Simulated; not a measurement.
## Y2C monolayer: heat capacity C_V against temperature, fitted and tested on a withheld row

System: Y2C monolayer, 1 C and 2 Y in the cell. Cell as run: a = 3.501, b = 3.501, c = 28.600 Å, angles 90.0, 90.0, 120.0°, 3 atoms. From the study “Lattice dynamics of Y2C monolayer”.

Method: DFT PBEsol, scalar-relativistic, plane waves, PAW. Settings shared by all rows: cutoff 420 eV, 18×18×1 k-mesh, 6×6×1 q-mesh, Methfessel-Paxton occupations, smearing width 0.15 eV. Values taken over the cell's volume include its vacuum. The program's warnings: eigensolver not converged and symmetry narrowed by fft grid. In a sheet or slab the interpolated bending branch near Γ is rough, since the rotational sum rule isn't imposed. A phonon run warned that its eigensolver left some bands unconverged in a pass. The starting cell was built on a prototype and not taken from a measurement. These are harmonic frequencies at zero temperature: anharmonic shifts, linewidths and thermal expansion are left out.

Harmonic thermodynamic functions per atom, from the density of states. Interpolated from a 6×6×1 q mesh.

The table, with one value held back:

| temperature (K) | heat capacity C_V (J/mol-atom/K) |
| --- | --- |
| 0 | 0.00 |
| 100 | 12.64 |
| 200 | 19.30 |
| 300 | 21.96 |
| 400 | 23.14 |
| 500 | 23.74 |
| 600 | ? |
| 700 | 24.31 |
| 800 | 24.45 |
| 900 | 24.55 |
| 1000 | 24.62 |

What heat capacity C_V should the row at temperature = 600 K hold? Fit a suitable law to the other rows.

**Law.** At high temperature the harmonic heat capacity approaches 3R as C_V = 3R (1 − Θ²/20T² + b/T⁴), a parabola in 1/T², with Θ the second-moment Debye temperature. Only rows above 0.85 × 3R are used. In symbols, C_V = c0 + c1 w + c2 w², w = 10⁴/T², with heat capacity C_V in J/mol-atom/K.

**Fit.** Least squares on 7 rows gives c0 = 24.9279, c1 = -31.1827 and c2 = 40.2881.

| temperature (K) | w | computed | fit | computed − fit |
| --- | --- | --- | --- | --- |
| 300 | 0.11111 | 21.96 | 21.961 | -0.001 |
| 400 | 0.0625 | 23.14 | 23.136 | 0.004 |
| 500 | 0.04 | 23.74 | 23.745 | -0.005 |
| 700 | 0.020408 | 24.31 | 24.308 | 0.002 |
| 800 | 0.015625 | 24.45 | 24.451 | -0.001 |
| 900 | 0.012346 | 24.55 | 24.549 | 0.001 |
| 1000 | 0.01 | 24.62 | 24.620 | 0.000 |

The intercept, 24.93, stands against 3R = 24.94 J/(mol K). From the linear term, Θ = √(−20 × 10⁴ c1 / c0) = 500 K.

**Prediction.** At temperature = 600 K, w = 0.027778, so the law predicts 24.093 J/mol-atom/K. The computed value is 24.09 J/mol-atom/K, within one unit of its last digit of the prediction. The row lies between fitted rows, so this is an interpolation. The miss is of the size of the rounding of the printed values.

Cost of the run (DFPT phonons, PBEsol, Y2C, 3 atoms, k-mesh 18×18×1, cutoff 420 eV, q-mesh 6×6×1): 14 min of wall time on 8 threads of Arm Neoverse V1, shared host.

[Hosts, paths, dates, database ids (printed as entryN), source tags and the programs' standing remarks are cut or masked in the printed files.]
